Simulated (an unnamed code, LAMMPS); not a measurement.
# Glassy 86SiO2-5SrO-5ZnO-5MgO (mol %) (63 atoms): cost and accuracy of settings, part 3 of 4

Aim: see how far forces, energy, pressure and gap of glassy 86SiO2-5SrO-5ZnO-5MgO (mol %) (63 atoms) move when the settings change, and what each change costs. A setting counts as converged where the r.m.s. difference of forces stays under 1 % of the r.m.s. force.

unnamed code; Kohn-Sham DFT, PBE, PAW (set soft_2), plane waves.

The cell: 19 Si, 1 Sr, 1 Zn, 1 Mg and 41 O. The quench rate of 50 K/ps is many orders above laboratory rates. The network of bonds at the start is that of the classical potential that made the cell. Only the Γ point is sampled in the main run, in a cell whose shortest periodic width is 10 Å.

So far. Step 7 (Support functions medium): Forces differ from the reference by 0.74 meV/Å r.m.s., 0.052 % of their size, well within a tolerance of 1 %; the energy by -5.1 meV/atom. It took 1.8 min and 16 cycles; the reference's time can't be set against it, since the two runs asked for unlike analyses. Step 8 (Support functions low): Forces differ from the reference by 0.77 meV/Å r.m.s., 0.054 % of their size, well within a tolerance of 1 %; the energy by -5.1 meV/atom.

## (9) Own harder PAW set (930 eV)

The potentials are swapped, which tests an error that a higher cutoff doesn't remove. The valence count goes from 354 to 362 electrons, so the frozen core changes too. Besides, the cutoff goes from 420 to 930 eV.

This step: Kohn-Sham DFT, PBE, PAW (dft set), plane waves (unnamed code).

Contents of input.yaml:

```yaml
crystal:
  lattice:
    - [9.65803, 0.0, 0.0]
    - [0.0, 9.65803, 0.0]
    - [0.0, 0.0, 9.65803]
  atoms:
    [... the 63 atom lines of step 3 ...]
kpoints:
  mp_grid: { grid: [1, 1, 1] }
hamiltonian:
  xc: pbe
  pseudopotentials: { kind: paw, source: dft }
scf:
  occupations: { method: fixed }
output:
  forces: true
  stress: true
  populations: true
  dos:
    method: { smearing: { sigma: 0.1 } }
    de: 0.1
    projected: { site_lists: { Mg: [Mg], O: [O], Si: [Si], Sr: [Sr], Zn: [Zn] } }
  eigenvalues: true
```

Started as:

```console
dft run input.yaml --threads 4 --pin off --max-ram 8192MiB --backend cpu --events-out ev --progress --plain --runs-dir out
```

Numbers of over 12 decimals in the logs are rounded to 6 here.

The log of the run:

```text
[...]
Crystal: 63 atoms, lattice volume = 900.877 Å³
Basis set: ecut = 930 eV, 57777 PW (Γ), exchange–correlation on 216×216×216 points (8 copies of the dense FFT grid, shifted against one another)
Bands: 244, of which v1, the nominal top of the filled ones, is band 181 counted from 1 (180 counted from 0)
Symmetry: 1 space group operations
[...]
k-points: 1
[...]
SCF iter   1: F=—  HF=-48401.484150 eV  |F-HF|=—  |Δ(HF+E_count)|=         —  Δρ=1.30e-1  dr2=1.42e2  ethr=3.10e-3  ⟨swp⟩=6.0  Hψ=1037  notcnv=0  defer=61
[...]
SCF iter  12: F=—  HF=-48354.993640 eV  |F-HF|=—  |Δ(HF+E_count)|=   1.37e-7  Δρ=6.03e-6  dr2=2.90e-7  ethr=6.09e-10  ⟨swp⟩=2.0  Hψ=357  notcnv=0  defer=61
SCF iter  13: F=-48354.993640 eV  HF=-48354.993640 eV  |F-HF|=1.02e-8  |Δ(HF+E_count)|=   9.32e-8  Δρ=2.47e-6  dr2=4.31e-8  ethr=2.76e-11  ⟨swp⟩=21.0  Hψ=2010  notcnv=0
SCF 1 converged in 13 iterations: F = -48354.993640 eV  dr2 = 4.31e-8
[...]
SCF converged after 13 iterations
Free energy (F): -48354.993640 eV
[...]
Internal energy: -48354.993640 eV  (E = F + TS)
E sigma→0 (E₀):  -48354.993640 eV
Fermi energy:    3.415716 eV
[...]
Σ components = -48354.993640   (vs F -48354.993640, Δ=0.00e0)
--- Forces (eV/Å), atoms counted from 1 ---
  atom   1  Si     2.51102616     0.61459023     1.25488958
  atom   2  Si    -1.84696574    -1.85963455    -2.99666909
  atom   3  Si     0.80672634     1.33241415     0.03951817
  atom   4  Si     0.02944762    -1.50146342    -3.59853105
[...]
atom  63  O     -0.74440782    -0.02784120     0.25027313
  max |Σ_I F_I| component: 7.07e-5 eV/Å
--- Stress (GPa, compression-positive) ---
        3.407510       3.626774       0.205238
        3.626774       2.890087       0.477030
        0.205238       0.477030       6.509245
  P = ⅓ Tr σ = 4.2689 GPa (42.689 kbar)
--- Band table (eV) ---
[...]
--- Löwdin populations: 63 sites ---
  site symbol       q [e]
     0     Si      2.1229
     1     Si      2.1799
     2     Si      2.1316
[...]
62      O      6.8303
  spilling = 0.012107 (of n_electrons = 362.000000)
```

The job ended after 28 s (4 threads of Arm Neoverse V2, shared host; peak memory 3.1 GiB; 1.8 min of CPU time).

Keys that differ from the reference: hamiltonian.pseudopotentials.kind = "paw" and hamiltonian.pseudopotentials.source = "dft".

Forces differ from the reference by 5.0 meV/Å r.m.s., 0.35 % of their size; the pressure by -0.069 GPa. It took 28 s and 13 cycles; the reference's time can't be set against it, since the two runs asked for unlike analyses.

## (10) Functional HSE06

HSE06 mixes in a quarter of exact exchange at short range, which counters self-interaction, at a higher cost.

This step: Kohn-Sham DFT, HSE06, PAW (set soft_2), plane waves (unnamed code).

input.yaml, the sections that differ from step 9:

```yaml
hamiltonian:
  xc: hse06
output:
  forces: true
  stress: true
  populations: true
  dos:
    method: { smearing: { sigma: 0.15 } }
    de: 0.1
    projected: { site_lists: { Mg: [Mg], O: [O], Si: [Si], Sr: [Sr], Zn: [Zn] } }
  eigenvalues: true
# crystal, kpoints, scf: as in step 9
```

The log of the run:

```text
[...]
Crystal: 63 atoms, lattice volume = 900.877 Å³
Basis set: ecut = 420 eV, 17557 PW (Γ), exchange–correlation on 144×144×144 points (8 copies of the dense FFT grid, shifted against one another)
Bands: 240, of which v1, the nominal top of the filled ones, is band 177 counted from 1 (176 counted from 0)
Symmetry: 1 space group operations
[...]
k-points: 1
[...]
SCF iter   1: F=—  HF=-44191.864261 eV  |F-HF|=—  |Δ(HF+E_count)|=         —  Δρ=2.20e-3  dr2=4.70e-2  ethr=1.77e-3  ⟨swp⟩=10.0  Hψ=1417  notcnv=0
[...]
SCF iter   4: F=-44191.884505 eV  HF=-44191.884392 eV  |F-HF|=1.13e-4  |Δ(HF+E_count)|=   1.94e-3  Δρ=2.75e-4  dr2=4.84e-4  ethr=5.12e-7  ⟨swp⟩=4.0  Hψ=662  notcnv=0
SCF 1 stopped early in 4 iterations: F = -44191.884505 eV  dr2 = 4.84e-4
[...]
Frozen-core exchange: fock
SCF iter   1: F=—  HF=-44200.908420 eV  |F-HF|=—  |Δ(HF+E_count)|=         —  Δρ=7.75e-3  dr2=4.26e-1  ethr=1.37e-6  ⟨swp⟩=10.0  Hψ=1391  notcnv=0
[...]
SCF iter   7: F=-44200.869415 eV  HF=-44200.869416 eV  |F-HF|=1.25e-6  |Δ(HF+E_count)|=   6.31e-5  Δρ=2.77e-5  dr2=5.40e-6  ethr=1.01e-9  ⟨swp⟩=4.0  Hψ=1210  notcnv=0
SCF 2 stopped early in 7 iterations: F = -44200.869415 eV  dr2 = 5.40e-6
[...]
hybrid outer 1: dexx = +1.304e-1 eV, tail = 1.75e-4 eV
[...]
Frozen-core exchange: fock
SCF iter   1: F=—  HF=-44200.867272 eV  |F-HF|=—  |Δ(HF+E_count)|=         —  Δρ=4.03e-5  dr2=7.55e-6  ethr=2.47e-7  ⟨swp⟩=7.0  Hψ=638  notcnv=0
[...]
SCF iter   5: F=-44200.867273 eV  HF=-44200.867273 eV  |F-HF|=1.33e-9  |Δ(HF+E_count)|=   8.43e-9  Δρ=5.92e-7  dr2=5.79e-9  ethr=4.98e-12 (applied; sched 4.68e-12)  ⟨swp⟩=4.0  Hψ=699  notcnv=0
SCF 3 converged in 5 iterations: F = -44200.867273 eV  dr2 = 5.79e-9
[...]
Free energy (F): -44200.867273 eV
Frozen-core exchange: fock
[...]
Internal energy: -44200.867273 eV  (E = F + TS)
E sigma→0 (E₀):  -44200.867273 eV
Fermi energy:    2.193830 eV
[...]
Σ components = -44200.867273   (vs F -44200.867273, Δ=0.00e0)
--- Forces (eV/Å), atoms counted from 1 ---
  atom   1  Si     2.62595251     0.68820055     1.23610368
  atom   2  Si    -1.93559897    -2.00169750    -3.23220941
  atom   3  Si     0.80629893     1.28426625     0.10117334
  atom   4  Si     0.09387521    -1.41222280    -3.63712361
[...]
atom  63  O     -0.60883529     0.14173280     0.18999045
  max |Σ_I F_I| component: 2.30e-4 eV/Å
--- Stress (GPa, compression-positive) ---
       -1.151528       3.844449       0.179795
        3.844448      -1.641969       0.559827
        0.179794       0.559826       2.232293
  P = ⅓ Tr σ = -0.1871 GPa (-1.871 kbar)
--- Band table (eV) ---
[...]
--- Löwdin populations: 63 sites ---
  site symbol       q [e]
     0     Si      2.1193
     1     Si      2.1631
     2     Si      2.1249
[...]
62      O      6.8314
  spilling = 0.013058 (of n_electrons = 354.000000)
```

Elapsed: 90 s, on 4 threads; peak memory 2.2 GiB; 5.6 min of CPU time.

Forces differ from the reference by 157 meV/Å r.m.s., 11 % of their size; the pressure by -4.5 GPa and the gap by +1.5 eV. It took 90 s and 16 cycles; the reference's time can't be set against it, since the two runs asked for unlike analyses.

The run gave:

```
free energy                                      : -44200.8673 eV
free energy per atom                             : -701.6011 eV/atom
SCF cycles                                       : 16
pressure                                         : -0.1871 GPa
r.m.s. force component                           : 1.381 eV/Å
longest force                                    : 5.75 eV/Å
Fermi energy                                     : 2.194 eV
gap (highest filled to lowest empty level) : 4.149 eV
spilling of the projection                       : 0.01306
```

Length of the force by element and coordination:

```
element  coordination  atoms  mean length of the force (eV/Å)  spread  least  most
     Mg           all      1                             2.22       0   2.22  2.22
      O           all     41                             1.87   0.999  0.653  4.47
      O             2     36                             1.79   0.927  0.653  4.27
      O             3      5                             2.43    1.27   1.09  4.47
     Si           all     19                             2.63    1.28  0.764  5.75
     Sr           all      1                             1.90       0   1.90  1.90
     Zn           all      1                             2.37       0   2.37  2.37
```

Löwdin charges by element and coordination (they lack the spilled electrons, 0.073 e an atom on average):

```
element  coordination  atoms  mean charge (e)  spread  least    most
     Mg           all      1             1.67       0   1.67    1.67
      O           all     41           -0.864  0.0775  -1.08  -0.796
      O             2     36           -0.858  0.0752  -1.08  -0.796
      O             3      5           -0.903  0.0817  -1.07  -0.857
     Si           all     19             1.84  0.0281   1.78    1.88
     Sr           all      1             1.85       0   1.85    1.85
     Zn           all      1             1.57       0   1.57    1.57
```

Density of states as counts of states in windows of 1 eV (from the Fermi level), total and the larger projections:

```
from (eV)  to (eV)  total   O p  Si p
      -14      -12    0.0   0.0   0.0
      -12      -11    4.2   2.9   0.2
      -11      -10    6.8   4.7   0.3
      -10       -9    8.6   6.0   0.7
       -9       -8   14.9  10.8   1.9
       -8       -7   20.3  14.6   3.4
       -7       -6   25.6  15.0   3.4
       -6       -5   16.6  13.4   1.3
       -5       -4   36.6  31.7   2.3
       -4       -3   41.8  38.5   1.5
       -3       -2   39.2  36.9   0.9
       -2       -1   26.2  25.1   0.4
       -1        0   14.4  13.7   0.3
        0        1    1.0   1.0   0.0
        1        3    0.0   0.0   0.0
        3        4    0.2   0.0   0.0
        4        5    1.8   0.1   0.1
```

With fixed occupations the program's Fermi level is the highest filled level; weight inside the gap is the broadening of levels at its edges.

Between -26 and -14 eV lie 88 more states.

The levels nearest the highest filled one (over half full), pooled over k-points and spins:

```
level less the highest filled one (eV)  occupation
                                -0.633           2
                                -0.523           2
                                -0.492           2
                                 -0.28           2
                                -0.208           2
                                     0           2
                                  4.15           0
                                  5.42           0
                                  6.01           0
                                  6.50           0
                                  6.58           0
                                  6.65           0
```

## (11) Cutoff 500 eV

The basis is enlarged, to see how much basis error the reference still holds. It goes from 420 to 500 eV.

This step: Kohn-Sham DFT, PBE, PAW (set soft_2), plane waves (unnamed code).

input.yaml, the sections that differ from step 10:

```yaml
hamiltonian:
  xc: pbe
output:
  forces: true
  stress: true
  populations: true
  dos:
    method: { smearing: { sigma: 0.1 } }
    de: 0.1
    projected: { site_lists: { Mg: [Mg], O: [O], Si: [Si], Sr: [Sr], Zn: [Zn] } }
  eigenvalues: true
basis:
  ecutwfc: "500 eV"
# crystal, kpoints, scf: as in step 10
```

The log of the run:

```text
[...]
Crystal: 63 atoms, lattice volume = 900.877 Å³
Basis set: ecut = 500 eV, 22983 PW (Γ), exchange–correlation on 144×144×144 points (8 copies of the dense FFT grid, shifted against one another)
Bands: 240, of which v1, the nominal top of the filled ones, is band 177 counted from 1 (176 counted from 0)
Symmetry: 1 space group operations
[...]
k-points: 1
[...]
SCF iter   1: F=—  HF=-44192.092662 eV  |F-HF|=—  |Δ(HF+E_count)|=         —  Δρ=2.28e-3  dr2=4.70e-2  ethr=1.77e-3  ⟨swp⟩=5.0  Hψ=968  notcnv=0  defer=59
[...]
SCF iter   8: F=—  HF=-44192.102049 eV  |F-HF|=—  |Δ(HF+E_count)|=   7.46e-7  Δρ=7.24e-6  dr2=4.20e-7  ethr=3.94e-10  ⟨swp⟩=2.0  Hψ=346  notcnv=0  defer=61
SCF iter   9: F=-44192.102049 eV  HF=-44192.102049 eV  |F-HF|=1.43e-9  |Δ(HF+E_count)|=   4.44e-9  Δρ=1.94e-6  dr2=3.72e-8  ethr=2.82e-11  ⟨swp⟩=18.0  Hψ=1938  notcnv=0
SCF 1 converged in 9 iterations: F = -44192.102049 eV  dr2 = 3.72e-8
[...]
SCF converged after 9 iterations
Free energy (F): -44192.102049 eV
[...]
Internal energy: -44192.102049 eV  (E = F + TS)
E sigma→0 (E₀):  -44192.102049 eV
Fermi energy:    3.373945 eV
[...]
Σ components = -44192.102049   (vs F -44192.102049, Δ=0.00e0)
--- Forces (eV/Å), atoms counted from 1 ---
  atom   1  Si     2.51155512     0.60974305     1.25864950
  atom   2  Si    -1.84685362    -1.86233446    -2.99195665
  atom   3  Si     0.80740626     1.33205135     0.03963968
  atom   4  Si     0.02997274    -1.50560795    -3.60417791
[...]
atom  63  O     -0.75136279    -0.02693364     0.24737243
  max |Σ_I F_I| component: 1.52e-4 eV/Å
--- Stress (GPa, compression-positive) ---
        3.495710       3.624509       0.199726
        3.624509       2.986169       0.481672
        0.199725       0.481672       6.591909
  P = ⅓ Tr σ = 4.3579 GPa (43.579 kbar)
--- Band table (eV) ---
[...]
--- Löwdin populations: 63 sites ---
  site symbol       q [e]
     0     Si      2.1804
     1     Si      2.2319
     2     Si      2.1876
[...]
62      O      6.7990
  spilling = 0.013078 (of n_electrons = 354.000000)
```

It took 9 s on 4 threads; peak memory 1.2 GiB.

Forces differ from the reference by 0.77 meV/Å r.m.s., 0.055 % of their size, well within a tolerance of 1 %; the energy by -3.5 meV/atom and the pressure by +0.021 GPa.

## (12) Another try, on a changed input

The input is spoilt on purpose; the run shows how that looks.

This step: Kohn-Sham DFT, PBE, PAW (set soft_2), localised support functions (low), truncated density matrix (unnamed code).

input.yaml, the sections that differ from step 11:

```yaml
scf:
  occupations: { method: fixed }
  eigensolver:
    kind:
      support_functions: { accuracy: low, density_matrix: { truncated: {} } }
  max_iter: 75
output:
  forces: true
  eigenvalues: true
  populations: true
# crystal, kpoints, hamiltonian: as in step 11
# basis: removed
```

The log of the run:

```text
Error: 2 input errors — fix all and re-run
  1. scf.eigensolver.kind.support_functions.density_matrix.truncated with output.eigenvalues: true / output.band_residual_tolerance — output.eigenvalues: true solves for levels over bands that are not computed with a truncated density matrix; leave output.eigenvalues out, or use density_matrix: full
  2. scf.eigensolver.kind.support_functions.density_matrix.truncated with output.populations / output.dos.projected / output.hubbard — populations and occupation matrices are of bands that are not computed with a truncated density matrix; use density_matrix: full
```

It took 0.02 s on 4 threads; peak memory 0.032 GiB.

The run ended with an error.

The program's message: “Error: 2 input errors — fix all and re-run”

The fault in the input: levels asked of a truncated density matrix (support_functions.accuracy = "low" and support_functions.density_matrix.truncated = {}). The fix is to ask for no levels or populations, or keep the full density matrix.

## (13) The ladder side by side

Each row is set against the plane-wave reference (Kohn-Sham DFT, PBE, PAW (set soft_2), plane waves; r.m.s. force component 1.42 eV/Å). Energies are set beside the reference only for runs with its functional, potentials and electron count. The program adds a Pulay correction for the finite basis to its stress, so pressure follows the cutoff otherwise than in a code without one. Times are for 4 threads of Arm Neoverse V2, shared host. The reference's time includes ELF and grids, which some other runs skip.

```
                        run  Δ force, r.m.s. (meV/Å)  share of r.m.s. force (%)  Δ energy (meV/atom)  Δ pressure (GPa)  Δ gap (eV)  cycles     time  host memory (GiB)
                  reference                        -                          -                    -                 -           -       9    7.5 s                1.1
              cutoff 200 eV                      347                       24.5                 4651              1.26      -0.308      11    3.3 s               0.53
               k-mesh 2×2×2                     8.89                      0.627                -2.14            0.0172      -0.002       9     57 s                4.8
           functional HSE06                      157                       11.1                    -             -4.52        1.52      16     90 s                2.2
   support functions medium                    0.742                     0.0523                -5.12            0.0094      4.0e-4      16  1.8 min                2.1
      support functions low                    0.766                      0.054                -5.11            0.0091      8.0e-4      14     91 s                2.1
own harder PAW set (930 eV)                     4.97                      0.350                    -           -0.0685     -0.0016      13     28 s                3.1
           functional HSE06                      157                       11.1                    -             -4.52        1.52      16     90 s                2.2
              cutoff 500 eV                    0.774                     0.0546                -3.48            0.0205      9.0e-4       9      9 s                1.2
```

(Continued in part 4 of 4.)

[Logs are printed without paths, hosts, clocks, repeated set-up lines and the standing remarks that a program may print on its own settings, such as how far it seeks lower states.]

[Hosts, paths, dates, database ids (printed as entryN), source tags and the programs' standing remarks are cut or masked in the printed files.]
